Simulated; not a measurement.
# K on Ni(100): change of the work function, part 4 of 5

How does one ordered layer of K (hollow site) change the work function of Ni(100), and what dipole does each adsorbate carry?

Plane-wave DFT, PBE, built-in PAW.

So far, work function, upper face (eV): step 2 (the clean slab) 4.88; step 3 (adsorbate added) 1.84; step 5 (the slab at 0.25 ML, atoms frozen) 1.84; step 6 (the substrate of the 0.25 ML cell alone) 4.88; step 7 (the adsorbate layer of the 0.25 ML cell alone) 2.53.

### Step 9. Varying the input

This step: plane-wave DFT, PBE, built-in PAW.

System of this step: KNi16 (K/Ni(100)). The cell holds 17 atoms: 16 Ni and 1 K. Its edges and angles: a = 4.978 Å, b = 4.978 Å, c = 26.184 Å, α = 90.0°, β = 90.0°, γ = 90.0°. Vacuum lies along c.

A run with a changed input: it repeats the earlier run at 0.25 ML with scf.mixing.algorithm to broyden, scf.mixing.beta to 0.7, scf.mixing.ndim to 8, scf.eigensolver.kind to davidson and basis.precision to f64; its output block differs too.

Input file input.yaml:

```yaml
crystal:
  lattice:
    - [4.9780317396, 0.0, 0.0]
    - [0.0, 4.9780317396, 0.0]
    - [0.0, 0.0, 26.183726464]
  atoms:
    - { symbol: Ni, position: [0.25, 0.25, 0.3437249473], spin: 0.76 }
    - { symbol: Ni, position: [0.0, 0.0, 0.4109422704], spin: 0.69 }
    - { symbol: Ni, position: [0.25, 0.25, 0.4790054992], spin: 0.7 }
    - { symbol: Ni, position: [0.0, 0.0, 0.5436820319], spin: 0.76 }
    - { symbol: Ni, position: [0.25, 0.75, 0.3437249473], spin: 0.76 }
    - { symbol: Ni, position: [0.0, 0.5, 0.4109422704], spin: 0.69 }
    - { symbol: Ni, position: [0.25, 0.75, 0.4790054992], spin: 0.7 }
    - { symbol: Ni, position: [0.0, 0.5, 0.5436820319], spin: 0.76 }
    - { symbol: Ni, position: [0.75, 0.25, 0.3437249473], spin: 0.76 }
    - { symbol: Ni, position: [0.5, 0.0, 0.4109422704], spin: 0.69 }
    - { symbol: Ni, position: [0.75, 0.25, 0.4790054992], spin: 0.7 }
    - { symbol: Ni, position: [0.5, 0.0, 0.5436820319], spin: 0.76 }
    - { symbol: Ni, position: [0.75, 0.75, 0.3437249473], spin: 0.76 }
    - { symbol: Ni, position: [0.5, 0.5, 0.4109422704], spin: 0.69 }
    - { symbol: Ni, position: [0.75, 0.75, 0.4790054992], spin: 0.7 }
    - { symbol: Ni, position: [0.5, 0.5, 0.5436820319], spin: 0.76 }
    - { symbol: K, position: [0.25, 0.25, 0.6562750527] }
magnetization:
  spin_polarized: true
kpoints:
  mp_grid: { grid: [6, 6, 1] }
hamiltonian:
  xc: pbe
scf:
  occupations: { method: fermi_dirac, width: 0.1 }
  convergence: { dr2_threshold: 1.0e-08 }
  mixing: { algorithm: broyden, beta: 0.7, ndim: 8 }
  eigensolver: { kind: davidson }
efield:
  axis: 3
  dipole_correction: true
  ramp_position: 0.97
  ramp_width: 0.06
relax:
  f_tol: 0.02
  max_steps: 60
  constraints: [{ sites: [0, 1, 4, 5, 8, 9, 12, 13] }]
output:
  bader: true
  dos: { projected: true, e_range: [-8, 4] }
  write_potential: true
  write_density: true
  volumetric_format: npy
basis:
  precision: f64
```

Command:

```
> dft run input.yaml --threads 4 --pin off --max-ram 12288MiB --backend cpu --events-out ev --progress --plain --runs-dir out
```

Numbers of over 12 decimals in the logs are rounded to 6 here.

Output:

```text
[...]
Crystal: 17 atoms, lattice volume = 648.854 Å³
Basis set: ecut = 420 eV, 12731 PW (Γ), exchange–correlation on 72×72×360 points (8 copies of the dense FFT grid, shifted against one another)
Bands: 186, of which v1, the nominal top of the filled ones, is band 149 counted from 1 (148 counted from 0)
Symmetry: 8 space group operations
k-points: 10 of 36
[...]
Starting moments: Σ|m| = 11.64 μB on 16 of 17 sites
[...]
SCF iter  28: F=-94967.762171 eV  HF=-94967.762171 eV  |F-HF|=1.25e-9  |Δ(HF+E_count)|=  1.02e-10  Δρ=4.40e-7 (↑1.92e-7 ↓4.40e-7)  dr2=2.33e-9  dr2_m=1.16e-10  M=10.722 μB ∫|m|=12.271 μB  ethr=7.74e-12 (applied; sched 2.07e-12)  p=0.394 e·Å  D=1.10e-1 V/Å  ΔV_dip=-2.88 eV  dr2_dipole=1.35e-10  V_vac-E_F(+/−)=2.02/4.90 eV  ⟨swp⟩=2.5  Hψ=6855  notcnv=0
SCF 1 converged in 28 iterations: F = -94967.762171 eV  dr2 = 2.33e-9
  Residual-converged pass: ⟨swp⟩=5.8  Hψ=14735  notcnv=0  max |occ|·‖R‖ = 1.0e-8 eV (tolerance 1.0e-8 eV)  dr2=2.28e-9  dr2_m=1.23e-10  dr2_onsite=4.54e-10  max |Δocc| = 5.1e-9
[...]
relax step   1: F+E_penalty+E_count = -94967.76217110 eV  Δ(F+E_penalty+E_count) = +0.000e0 eV  max|allowed force component| = 3.728e-1 eV/Å  Δτ_max = 0.0000 Å  (28 SCF iters, accepted)
[...]
SCF iter   5: F=—  HF=-94967.785217 eV  |F-HF|=—  |Δ(HF+E_count)|=   8.62e-5  Δρ=4.53e-5 (↑3.57e-5 ↓4.53e-5)  dr2=2.72e-5  dr2_m=3.30e-6  M=10.703 μB ∫|m|=12.253 μB  β_m=1.00  ethr=8.09e-9  p=0.400 e·Å  D=1.12e-1 V/Å  ΔV_dip=-2.92 eV  dr2_dipole=1.56e-6  V_vac-E_F(+/−)=1.98/4.90 eV  ⟨swp⟩=2.5  Hψ=15932  notcnv=0  κ⁻¹=5.5e-3(r=4)
eigensolver tolerance schedule calibrated: the retry pair's looser diagonalisation under-reported the residual by θ = 0.12 (0.11/decade); ethr = c·dr2/N_el runs at the constant in force after the calibration composes with the one it found (an armed cap, an earlier calibration), c = 7.8e-2
SCF iter   6: F=—  HF=-94967.785214 eV  |F-HF|=—  |Δ(HF+E_count)|=   2.95e-6  Δρ=1.93e-5 (↑1.93e-5 ↓5.71e-6)  dr2=2.70e-6  dr2_m=3.52e-7  M=10.704 μB ∫|m|=12.253 μB  β_m=1.00  ethr=7.14e-9  p=0.400 e·Å  D=1.12e-1 V/Å  ΔV_dip=-2.92 eV  dr2_dipole=7.86e-8  V_vac-E_F(+/−)=1.98/4.90 eV  ⟨swp⟩=4.0  Hψ=8489  notcnv=0  κ⁻¹=2.7e-4(r=5)
[...]
SCF iter  14: F=-94967.785215 eV  HF=-94967.785215 eV  |F-HF|=3.64e-9  |Δ(HF+E_count)|=   1.32e-9  Δρ=3.26e-7 (↑9.91e-8 ↓3.26e-7)  dr2=2.88e-9  dr2_m=8.13e-11  M=10.703 μB ∫|m|=12.253 μB  ethr=7.74e-12 (applied; sched 1.00e-12)  p=0.400 e·Å  D=1.12e-1 V/Å  ΔV_dip=-2.92 eV  dr2_dipole=2.68e-10  V_vac-E_F(+/−)=1.97/4.90 eV  ⟨swp⟩=2.5  Hψ=6858  notcnv=0
SCF 2 converged in 14 iterations: F = -94967.785215 eV  dr2 = 2.88e-9
[...]
relax step   2: F+E_penalty+E_count = -94967.78521472 eV  Δ(F+E_penalty+E_count) = -2.304e-2 eV  max|allowed force component| = 2.972e-1 eV/Å  Δτ_max = 0.0628 Å  (14 SCF iters, accepted)
SCF iter   1: F=—  HF=-94967.821980 eV  |F-HF|=—  |Δ(HF+E_count)|=         —  Δρ=1.22e-3 (↑8.46e-4 ↓1.22e-3)  dr2=5.35e-2  dr2_m=3.28e-3  M=10.621 μB ∫|m|=12.179 μB  β_m=1.00  ethr=1.59e-4  p=0.400 e·Å  D=1.12e-1 V/Å  ΔV_dip=-2.92 eV  dr2_dipole=1.53e-3  V_vac-E_F(+/−)=1.99/4.91 eV  ⟨swp⟩=8.3  Hψ=10648  notcnv=0  defer=6
[...]
SCF iter  15: F=-94967.815684 eV  HF=-94967.815684 eV  |F-HF|=1.76e-9  |Δ(HF+E_count)|=   1.54e-9  Δρ=2.75e-7 (↑1.09e-7 ↓2.75e-7)  dr2=8.22e-10  dr2_m=5.88e-11  M=10.629 μB ∫|m|=12.178 μB  ethr=7.76e-12 (applied; sched 3.64e-12)  p=0.421 e·Å  D=1.17e-1 V/Å  ΔV_dip=-3.08 eV  dr2_dipole=2.78e-11  V_vac-E_F(+/−)=1.82/4.90 eV  ⟨swp⟩=2.5  Hψ=6858  notcnv=0
SCF 3 converged in 15 iterations: F = -94967.815684 eV  dr2 = 8.22e-10
[...]
relax step   3: F+E_penalty+E_count = -94967.81568424 eV  Δ(F+E_penalty+E_count) = -3.047e-2 eV  max|allowed force component| = 3.501e-2 eV/Å  Δτ_max = 0.1949 Å  (15 SCF iters, accepted)
SCF iter   1: F=—  HF=-94967.816252 eV  |F-HF|=—  |Δ(HF+E_count)|=         —  Δρ=1.88e-4 (↑1.29e-4 ↓1.88e-4)  dr2=1.47e-3  dr2_m=6.91e-5  M=10.637 μB ∫|m|=12.185 μB  β_m=1.00  ethr=1.65e-6  p=0.421 e·Å  D=1.17e-1 V/Å  ΔV_dip=-3.08 eV  dr2_dipole=1.13e-4  V_vac-E_F(+/−)=1.82/4.90 eV  ⟨swp⟩=5.2  Hψ=9553  notcnv=0  defer=1
[...]
SCF iter  11: F=-94967.816131 eV  HF=-94967.816131 eV  |F-HF|=6.17e-9  |Δ(HF+E_count)|=   5.85e-9  Δρ=5.86e-7 (↑1.65e-7 ↓5.86e-7)  dr2=5.81e-9  dr2_m=2.89e-10  M=10.635 μB ∫|m|=12.184 μB  ethr=7.76e-12 (applied; sched 1.00e-12)  p=0.419 e·Å  D=1.17e-1 V/Å  ΔV_dip=-3.06 eV  dr2_dipole=2.58e-11  V_vac-E_F(+/−)=1.84/4.90 eV  ⟨swp⟩=2.5  Hψ=6862  notcnv=0
SCF 4 converged in 11 iterations: F = -94967.816131 eV  dr2 = 5.81e-9
[...]
relax step   4: F+E_penalty+E_count = -94967.81613126 eV  Δ(F+E_penalty+E_count) = -4.470e-4 eV  max|allowed force component| = 1.105e-2 eV/Å  Δτ_max = 0.0167 Å  (11 SCF iters, accepted)
[...]
SCF converged after 11 iterations
Stability not checked: this state was not tested for a lower state beside it, because the mixer in use, unlike msr1, does not test its closes by its own steps (another_mixer; see scf.mixing.algorithm and scf.lower_state_search)
Magnetization: 10.6349 μB (153.8174 up, 143.1826 down)
Absolute magnetization: 12.1951 μB (∫|ρ↑−ρ↓|, with the PAW one-centre terms)
[...]
Per-site moments (μB) at R_I (Å): [(0.764225, 1.026719), (0.692895, 1.026719), (0.687833, 1.010914), (0.685180, 1.010243), (0.765924, 1.026719), (0.692895, 1.026719), (0.679120, 1.010243), (0.685180, 1.010243), (0.765924, 1.026719), (0.692895, 1.026719), (0.679120, 1.010243), (0.685180, 1.010243), (0.764332, 1.026719), (0.692895, 1.026719), (0.679011, 1.010843), (0.685180, 1.010243), (-0.00955846, 1.329941)]
Free energy (F): -94967.816131 eV
[...]
Internal energy: -94966.862349 eV  (E = F + TS)
E sigma→0 (E₀):  -94967.339240 eV
Entropy (-TS):   -0.953782 eV (-56.105 meV/atom)
Fermi energy:    2.951999 eV
Dipole field:    D = 0.116863 V/Å  (p = 0.419046 e·Å, saw-weighted, corrected)
Work function:   Φ+ = 1.8398 eV   Φ− = 4.8998 eV
[...]
--- Forces (eV/Å), atoms counted from 1 ---
  atom   1  Ni     0.00000000     0.00000000     0.32943083
  atom   2  Ni     0.01200544     0.01200544    -0.32528389
  atom   3  Ni     0.00000000     0.00000000     0.00929338
  atom   4  Ni    -0.00437994    -0.00437994    -0.00031398
  atom   5  Ni     0.00000000     0.00000000     0.32544004
  atom   6  Ni     0.01200544    -0.01200544    -0.32528389
  atom   7  Ni    -0.00000000     0.00000000     0.00111464
  atom   8  Ni    -0.00437994     0.00437994    -0.00031398
  atom   9  Ni     0.00000000     0.00000000     0.32544004
  atom  10  Ni    -0.01200544     0.01200544    -0.32528389
  atom  11  Ni     0.00000000     0.00000000     0.00111464
  atom  12  Ni     0.00437994    -0.00437994    -0.00031398
  atom  13  Ni     0.00000000     0.00000000     0.32879196
  atom  14  Ni    -0.01200544    -0.01200544    -0.32528389
  atom  15  Ni    -0.00000000     0.00000000    -0.01104850
  atom  16  Ni     0.00437994     0.00437994    -0.00031398
  atom  17  K      0.00000000     0.00000000    -0.00720975
  max |Σ_I F_I| component: 2.42e-5 eV/Å
--- Band table (eV; the first three rows and the last of 20) ---
  k-point 0 ↑: bands = [... 145 lower, 2.4004, 2.4053, 2.4053, 2.4847, 2.5145, 2.7551, 2.7754, 3.2414, ... 33 higher]
  k-point 1 ↑: bands = [... 145 lower, 2.3614, 2.3730, 2.3960, 2.4144, 2.4333, 2.6150, 2.6370, 2.7412, ... 33 higher]
  k-point 2 ↑: bands = [... 145 lower, 2.2834, 2.3381, 2.3406, 2.3410, 2.3836, 2.4297, 2.4317, 2.4540, ... 33 higher]
  k-point 9 ↓: bands = [... 145 lower, 2.7732, 2.7773, 2.7804, 3.2306, 3.2306, 3.2319, 3.2368, 3.3349, ... 33 higher]
--- Relaxed structure (4 steps of the walk, 4 accepted, 0 SCFs on fresh bases) ---
  F+E_penalty+E_count = -94967.81613126 eV   max|allowed force component| = 1.105e-2 eV/Å
  atoms:
    - { symbol: Ni, position: [0.25, 0.25, 0.343725] }
    - { symbol: Ni, position: [0.0, 0.0, 0.4109422704] }
    - { symbol: Ni, position: [0.25, 0.25, 0.479277] }
    - { symbol: Ni, position: [-0.00110389, -0.00110389, 0.544100] }
    - { symbol: Ni, position: [0.25, 0.750000, 0.343725] }
    - { symbol: Ni, position: [0.0, 0.5, 0.4109422704] }
    - { symbol: Ni, position: [0.25, 0.750000, 0.479059] }
    - { symbol: Ni, position: [-0.00110389, 0.501104, 0.544100] }
    - { symbol: Ni, position: [0.750000, 0.25, 0.343725] }
    - { symbol: Ni, position: [0.5, 0.0, 0.4109422704] }
    - { symbol: Ni, position: [0.750000, 0.25, 0.479059] }
    - { symbol: Ni, position: [0.501104, -0.00110389, 0.544100] }
    - { symbol: Ni, position: [0.750000, 0.750000, 0.343725] }
    - { symbol: Ni, position: [0.5, 0.5, 0.4109422704] }
    - { symbol: Ni, position: [0.750000, 0.750000, 0.478674] }
    - { symbol: Ni, position: [0.501104, 0.501104, 0.544100] }
    - { symbol: K, position: [0.25, 0.25, 0.647075] }
--- Bader charges: 17 sites ---
  site symbol  charge [e]  shift [e]    m [muB]
     0     Ni     -0.0154     0.0001     0.7247
     1     Ni      0.0144     0.0000     0.6536
     2     Ni      0.0117     0.0000     0.6481
     3     Ni     -0.1588     0.0000     0.6370
     4     Ni     -0.0149     0.0001     0.7264
     5     Ni      0.0144     0.0000     0.6536
     6     Ni      0.0080     0.0000     0.6394
     7     Ni     -0.1588     0.0000     0.6370
     8     Ni     -0.0149     0.0001     0.7264
     9     Ni      0.0144     0.0000     0.6536
    10     Ni      0.0081     0.0000     0.6394
    11     Ni     -0.1588     0.0000     0.6370
    12     Ni     -0.0146     0.0000     0.7246
    13     Ni      0.0144     0.0000     0.6536
    14     Ni      0.0071     0.0000     0.6396
    15     Ni     -0.1589     0.0000     0.6370
    16      K      0.6027     0.0000     0.0037
  estimated error of the sums over rays = 4.1e-4 e
```

Run time: 19 min. Hardware: 4 threads of Arm Neoverse V1, shared host; peak memory 3.9 GiB; 77 min of CPU time.

Step by step:

```tsv
step	energy less that of the first step (eV)	largest force component (eV/Å)
1	0.0000	0.3728
2	-0.0230	0.2972
3	-0.0535	0.0350
4	-0.0540	0.0110
```

The run keeps the 8 symmetry operations that it works with, so distortions that break them were not tested.

The atoms that moved most (Å):

```tsv
atom	dx	dy	dz	length
K17	0.000	0.000	-0.241	0.241
Ni16	0.005	0.005	0.011	0.013
Ni12	0.005	-0.005	0.011	0.013
Ni8	-0.005	0.005	0.011	0.013
Ni4	-0.005	-0.005	0.011	0.013
Ni15	0.000	0.000	-0.009	0.009
Ni3	0.000	0.000	0.007	0.007
```

Final coordinates:

```xyz
17
Lattice="4.9780 0.0000 0.0000 0.0000 4.9780 0.0000 0.0000 0.0000 26.1837" Properties=species:S:1:pos:R:3
Ni    1.2445    1.2445    9.0000
Ni    0.0000    0.0000   10.7600
Ni    1.2445    1.2445   12.5493
Ni   -0.0055   -0.0055   14.2466
Ni    1.2445    3.7335    9.0000
Ni    0.0000    2.4890   10.7600
Ni    1.2445    3.7335   12.5436
Ni   -0.0055    2.4945   14.2466
Ni    3.7335    1.2445    9.0000
Ni    2.4890    0.0000   10.7600
Ni    3.7335    1.2445   12.5436
Ni    2.4945   -0.0055   14.2466
Ni    3.7335    3.7335    9.0000
Ni    2.4890    2.4890   10.7600
Ni    3.7335    3.7335   12.5335
Ni    2.4945    2.4945   14.2466
K     1.2445    1.2445   16.9428
```

This step gave:

- energy at zero smearing: -94967.3392 eV
- total moment: 10.63 μB
- work function, upper face: 1.840 eV
- dipole along the normal: 0.4190 e·Å
- step between the vacuum levels: -3.060 eV

The density of states has structure finer than the step of the table below, so its rows give means over 0.5 eV, whole bins alone (the curve runs from -8 to 1.98 eV). Peaks (eV: height): total -2.77: 50.4, -2.20: 63.1, -1.65: 69.1, -1.53: 60.6, -1.20: 63.7, -0.93: 78.7, -0.60: 73.1; up -2.20: 48.4, -1.71: 33.4, -1.65: 45.9, -1.35: 29.1, -1.20: 32.9, -0.84: 41.9, -0.60: 50.7; down -2.77: 34.0, -1.53: 35.2, -1.20: 30.8, -0.93: 55.3, -0.66: 35.3, -0.45: 32.4, -0.15: 35.8.

The density of states by energy, zero at the Fermi level; means over each step; values in states/eV a cell:

```tsv
energy (eV)	total	up	down
-7.5	1.05	0.527	0.519
-7.0	1.18	0.590	0.587
-6.5	2.44	1.23	1.22
-6.0	2.30	1.20	1.10
-5.5	3.15	1.67	1.47
-5.0	4.10	2.30	1.80
-4.5	9.01	6.05	2.96
-4.0	18.7	12.1	6.58
-3.5	22.7	13.6	9.13
-3.0	27.3	14.1	13.2
-2.5	31.6	19.3	12.3
-2.0	38.2	22.2	16.0
-1.5	46.7	25.0	21.7
-1.0	54.0	30.6	23.4
-0.5	41.4	17.2	24.2
0.0	29.9	3.57	26.3
0.5	13.2	2.92	10.2
1.0	7.32	3.77	3.55
1.5	7.18	3.32	3.86
```

Projected DOS per atom over height of the atomic layer and energy from the Fermi level. Layers: Ni4 Ni4 Ni4 Ni4 K from below.

Values in states/eV, 22 rows by 5 columns, each cell a mean:
```
0.21 0.27 0.23 0.21 0.35
0.27 0.30 0.31 0.27 0.44
0.33 0.29 0.33 0.33 0.70
0.97 0.98 0.98 0.96 0.74
2.23 1.60 1.52 1.91 0.39
2.88 2.42 2.39 3.01 0.25
4.08 2.77 2.51 3.65 0.24
3.21 2.47 2.59 3.28 0.25
2.60 1.91 1.90 2.86 0.19
2.31 2.52 2.45 2.29 0.04
1.48 1.72 1.64 1.34 0.00
1.19 1.97 2.04 1.31 0.01
0.90 1.80 1.85 0.99 0.02
0.55 1.10 1.26 0.65 0.03
0.30 0.54 0.62 0.35 0.03
0.18 0.31 0.32 0.20 0.01
0.12 0.25 0.26 0.14 0.01
0.11 0.17 0.16 0.11 0.01
0.14 0.18 0.17 0.14 0.01
0.05 0.12 0.13 0.05 0.00
0.03 0.10 0.11 0.03 0.00
0.02 0.10 0.11 0.03 0.00
```
Columns: height of the atomic layer (Å) from 9 to 16.9 (not evenly spaced); rows upwards: energy from the Fermi level (eV) from -7.96 to 1.95.

Projected DOS per atom, spin up over height of the atomic layer and energy from the Fermi level. Layers: Ni4 Ni4 Ni4 Ni4 K from below.

Values in states/eV, 22 rows by 5 columns, each cell a mean:
```
0.08 0.09 0.08 0.08 0.15
0.12 0.16 0.14 0.12 0.17
0.14 0.12 0.15 0.15 0.38
0.13 0.11 0.11 0.14 0.43
0.20 0.19 0.20 0.24 0.21
1.12 1.16 1.18 1.20 0.11
2.30 1.63 1.45 2.12 0.08
1.77 1.29 1.31 1.66 0.13
1.73 0.83 0.84 1.79 0.09
1.43 1.53 1.57 1.45 0.03
0.99 1.07 0.96 0.82 0.00
0.66 0.84 0.85 0.73 0.00
0.62 1.25 1.27 0.64 0.00
0.35 0.72 0.82 0.42 0.02
0.18 0.36 0.42 0.21 0.01
0.10 0.18 0.18 0.11 0.01
0.07 0.13 0.14 0.07 0.00
0.05 0.09 0.09 0.06 0.00
0.07 0.09 0.09 0.07 0.01
0.02 0.06 0.06 0.03 0.00
0.01 0.05 0.05 0.02 0.00
0.01 0.05 0.05 0.02 0.00
```
Columns: height of the atomic layer (Å) from 9 to 16.9 (not evenly spaced); rows upwards: energy from the Fermi level (eV) from -7.96 to 1.95.

Projected DOS per atom, spin down over height of the atomic layer and energy from the Fermi level. Layers: Ni4 Ni4 Ni4 Ni4 K from below.

Ten even steps from '0' (0.00 states/eV) to '9' (2.03 states/eV), each cell a mean:
```
00000
00001
00001
44441
96680
86580
85570
75670
45550
44440
23320
25520
12210
01210
00000
00000
00000
00000
00000
00000
00000
00000
```
Columns: height of the atomic layer (Å) from 9 to 16.9 (not evenly spaced); rows upwards: energy from the Fermi level (eV) from -7.96 to 1.95.

```tsv
quantity	this run	earlier run	difference
work function, upper face (eV)	1.840	1.840	8.9e-6
work function, lower face (eV)	4.900	4.900	5.4e-5
dipole along the normal (e·Å)	0.4190	0.4190	6.2e-6
total moment (μB)	10.63	10.63	-3.3e-6
```

Nothing in the table moves by 0.01 in its unit (for the dipole 0.5 % and 5e-5 e·Å). The run took 68 SCF cycles against 62.

(Continued in part 5 of 5.)

[Logs are printed without paths, hosts, clocks, repeated set-up lines and the standing remarks that a program may print on its own settings, such as how far it seeks lower states.]

[Hosts, paths, dates, database ids (printed as entryN), source tags and the programs' standing remarks are cut or masked in the printed files.]

[Maps of the electrostatic potential energy from the program leave out the sawtooth potential of an applied field or a dipole correction, so their vacuum need not be flat; planar profiles and work functions include it.]
